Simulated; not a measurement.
## BaH2 (model cell, started as rutile), mode at Γ of 187.3i cm⁻¹, pattern of space group no. 38: energy from the parent against largest atomic shift, fitted and tested on a withheld row

System: BaH2 (model cell, started as rutile), mode at Γ of 187.3i cm⁻¹, pattern of space group no. 38, 2 Ba and 4 H in the cell. Cell as run: a = 5.768, b = 5.768, c = 4.349 Å, angles 90.0, 90.0, 90.0°, 6 atoms. From the study “What BaH2 (model cell, started as rutile) distorts into”.

Method: DFT PBEsol, scalar-relativistic, plane waves, PAW. Settings shared by all rows: cutoff 420 eV, 4×4×6 k-mesh. Each path keeps the symmetry of its pattern, so a lower phase may lie along a pattern not tried. The volume moved by more than a tenth on the k mesh of the start, so the energy gain is rough. Spin-orbit coupling is left out, which can matter for the heavy elements here. The starting cell was built on a prototype and not taken from a measurement, so the phase need not exist.

Computed values, one withheld:

| largest atomic shift (Å) | energy from the parent (meV/atom) |
| --- | --- |
| 0 | 0.000 |
| 0.04 | -0.040 |
| 0.08 | -0.155 |
| 0.14 | ? |
| 0.22 | -0.997 |
| 0.32 | -1.669 |
| 0.45 | -1.887 |
| 0.6 | -0.093 |

Fit the rows given and predict the energy from the parent at largest atomic shift = 0.14 Å.

**Law.** Measured from the parent, where it is zero, the energy is expanded in even powers of the amplitude, as for a mode whose two signs are alike. In symbols, E = c2 u² + c4 u⁴ + c6 u⁶, with energy from the parent in meV/atom.

**Fit.** Least squares on 6 rows gives c2 = -24.5282, c4 = 85.0587 and c6 = -49.0093.

| largest atomic shift (Å) | computed | fit | computed − fit |
| --- | --- | --- | --- |
| 0.04 | -0.040 | -0.0390 | -0.0010 |
| 0.08 | -0.155 | -0.1535 | -0.0015 |
| 0.22 | -0.997 | -0.9935 | -0.0035 |
| 0.32 | -1.669 | -1.6724 | 0.0034 |
| 0.45 | -1.887 | -1.8860 | -0.0010 |
| 0.6 | -0.093 | -0.0931 | 0.0001 |

The quadratic term is negative, so the parent is unstable along this mode; the fit's minimum lies at u = 0.411 Å, 1.95 meV/atom down.

**Prediction.** At largest atomic shift = 0.14 Å the law predicts -0.4484 meV/atom. The computed value is -0.452 meV/atom, 0.0036 below the prediction (0.8 % of it). The row lies between fitted rows, so this is an interpolation. The miss is 1.6 times the rms residual of the fit, 0.0022.

Wall times in the study that this comes from, which may hold more runs than are used here (PBEsol, BaH2, 6 atoms, cutoff 420 eV), all on 8 threads of Arm Neoverse V2, shared host:

| run | k-mesh | q-mesh | runs | wall time |
| --- | --- | --- | --- | --- |
| SCF | 4×4×4 | – | 1 | 1.1 s |
| cell relaxation | 4×4×6 | – | 4 | 1.4 to 26 s each |
| DFPT phonons and Raman tensors | 4×4×6 | 1×1×2 | 1 | 64 s |
| SCF | 4×4×6 | – | 18 | 0.63 to 1.4 s each |
| DFPT phonons and Raman tensors | 4×4×6 | – | 1 | 70 s |

[Hosts, paths, dates, database ids (printed as entryN), source tags and the programs' standing remarks are cut or masked in the printed files.]
